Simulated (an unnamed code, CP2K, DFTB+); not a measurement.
**Mg-Ca alloy (0001) slab (64 atoms), the built cell with every atom moved at random**

The starting structure: Hcp Mg (a = 3.209 Å, c = 5.211 Å), (0001) slab of 2 repeat layers, 4 x 4 surface cells, 12 Å of vacuum; 26 atoms Ca at random; atoms within 3.13 Å of the bottom held; every coordinate displaced by a Gaussian of 0.05 Å. Then every atom was moved at random, 0.02 Å r.m.s. a Cartesian component.

This is the built cell with every atom moved at random. Method: third-order SCC-DFTB tight binding, 3ob-3-1 parameters, diagonalisation; levels smeared at 580 K; its forces lie 289 % r.m.s. from those of plane-wave PBE on this cell (DFTB+ 25.1); Γ point.

Cell vectors (Å):

```
12.836 0.000 0.000
6.418 11.116 0.000
0.000 0.000 19.817
```

Positions (Å):

```
1 Ca 6.532 11.111 6.026
2 Mg 12.794 1.867 8.617
3 Ca 19.230 11.110 11.270
4 Mg 12.921 1.865 13.856
5 Ca 3.257 0.005 6.055
6 Ca 3.164 1.752 8.713
7 Mg 9.682 11.050 11.207
8 Mg 3.255 1.829 13.850
9 Ca 1.581 2.726 6.031
10 Mg 14.402 4.656 8.560
11 Ca 14.379 2.774 11.327
12 Mg 14.511 4.621 13.849
13 Ca 6.390 0.092 5.837
14 Mg 6.441 1.911 8.553
15 Mg 6.499 0.061 11.145
16 Mg 6.459 1.807 13.845
17 Ca 4.891 2.707 6.047
18 Mg 4.753 4.668 8.617
19 Ca 4.789 2.728 11.165
20 Ca 4.879 4.700 13.843
21 Mg 3.192 5.462 6.039
22 Mg 16.024 7.416 8.610
23 Ca 3.207 5.526 11.256
24 Mg 16.087 7.506 13.854
25 Mg 16.012 11.062 5.956
26 Mg 9.559 1.915 8.613
27 Ca 16.092 11.112 11.179
28 Ca 9.658 1.842 13.744
29 Mg 8.080 2.734 6.067
30 Mg 8.015 4.570 8.583
31 Ca 7.995 2.812 11.173
32 Ca 7.982 4.623 13.915
33 Mg 6.534 5.658 5.994
34 Mg 6.348 7.347 8.616
35 Ca 6.505 5.502 11.202
36 Mg 6.529 7.383 13.811
37 Mg 4.833 8.368 6.011
38 Mg 17.743 10.238 8.623
39 Mg 4.853 8.341 11.225
40 Ca 17.767 10.209 13.821
41 Ca 11.254 2.687 6.024
42 Mg 11.205 4.500 8.735
43 Ca 11.170 2.890 11.213
44 Ca 11.214 4.713 13.842
45 Mg 9.674 5.555 6.019
46 Mg 9.629 7.424 8.551
47 Mg 9.609 5.559 11.216
48 Ca 9.561 7.369 13.804
49 Mg 7.994 8.238 5.956
50 Mg 8.033 10.191 8.552
51 Mg 8.074 8.418 11.253
52 Mg 7.940 10.094 13.893
53 Mg 12.813 5.511 5.919
54 Ca 12.839 7.399 8.618
55 Ca 12.875 5.456 11.187
56 Mg 12.944 7.373 13.854
57 Ca 11.235 8.304 6.053
58 Ca 11.234 10.150 8.564
59 Mg 11.315 8.333 11.256
60 Mg 11.315 10.183 13.765
61 Mg 14.520 8.285 6.000
62 Mg 14.421 10.117 8.623
63 Mg 14.567 8.399 11.214
64 Ca 14.387 10.197 13.802
```

Predict the forces and charges.

Columns: atom, q, fx, fy, fz (forces in eV/Å, q the Mulliken charge in e).

```
1 0.31 -2.319 -1.866 -5.086
2 -0.39 -1.162 -0.125 0.784
3 0.53 2.135 1.034 -1.927
4 -0.38 1.788 0.359 4.350
5 -0.06 -0.999 -0.923 -6.055
6 0.33 -0.494 1.905 -1.784
7 -0.24 0.022 -2.948 2.967
8 -0.15 -0.348 -1.878 2.831
9 0.14 1.757 1.645 -4.465
10 -0.35 0.571 0.143 -1.799
11 0.30 1.750 -1.748 -1.604
12 -0.28 -0.432 0.150 4.417
13 0.15 2.756 -4.297 -3.907
14 -0.33 2.568 -0.115 0.299
15 -0.27 -1.595 -2.121 -0.133
16 -0.37 -2.718 -1.240 2.339
17 0.23 -2.184 4.688 -4.277
18 -0.26 0.526 1.642 -2.496
19 0.30 0.608 1.011 2.070
20 0.21 -1.874 -1.090 4.447
21 -0.10 0.407 2.728 -0.675
22 -0.06 1.543 0.822 -1.055
23 0.39 0.833 0.925 -0.445
24 -0.27 -0.576 -0.779 1.551
25 -0.17 -0.071 -1.316 -0.427
26 -0.14 -0.525 -0.784 -2.706
27 0.39 -0.673 0.347 -0.152
28 -0.07 -0.040 0.099 5.828
29 -0.13 0.926 1.708 -0.537
30 -0.03 0.830 0.932 -2.915
31 0.38 0.493 -1.640 1.215
32 0.02 1.735 -1.319 4.425
33 -0.04 0.140 0.542 -0.519
34 0.01 0.163 1.091 -1.217
35 0.46 -1.972 2.368 -0.142
36 -0.30 -2.011 2.856 1.409
37 -0.02 -0.786 -1.292 -0.394
38 -0.11 -0.920 -1.515 -1.661
39 -0.26 0.087 -1.568 -1.096
40 0.23 -2.985 -0.688 6.058
41 0.41 -1.120 0.948 -4.494
42 -0.21 -1.452 1.470 -3.722
43 0.26 0.517 -3.674 0.948
44 0.11 0.987 -1.332 4.971
45 -0.10 -1.372 -0.599 -0.426
46 -0.15 -3.288 -2.069 1.715
47 -0.41 0.323 3.004 -3.097
48 0.44 2.013 1.980 4.520
49 -0.15 -1.173 -1.988 -0.593
50 -0.26 -1.843 -3.388 2.275
51 -0.13 0.381 0.030 -1.568
52 -0.15 2.949 0.976 1.705
53 -0.26 0.563 0.503 -1.430
54 0.62 0.089 -1.141 0.287
55 0.42 -0.218 4.506 0.778
56 -0.22 0.821 0.683 1.390
57 0.20 0.623 -0.001 -6.337
58 0.46 1.468 0.770 1.796
59 -0.17 -0.541 1.038 1.310
60 -0.07 -1.907 0.766 0.524
61 -0.16 2.175 -0.381 -1.502
62 -0.20 2.052 0.878 -0.754
63 -0.26 -0.641 -0.618 -0.329
64 0.39 1.642 -0.103 4.512
```

Only the Γ point is sampled, in a cell whose shortest periodic width is 11 Å.

The r.m.s. force component is 2.11 eV/Å; the longest force, 6.79 eV/Å, acts on Ca40.

Cost of the run (DFTB+, single point, Ca13Mg19, 64 atoms, k-mesh 1×1×1): 0.7 s of wall time on 1 thread of Intel Xeon Platinum 8488C (Sapphire Rapids), shared host.

[Logs are printed without paths, hosts, clocks, repeated set-up lines and the standing remarks that a program may print on its own settings, such as how far it seeks lower states.]

[Hosts, paths, dates, database ids (printed as entryN), source tags and the programs' standing remarks are cut or masked in the printed files.]
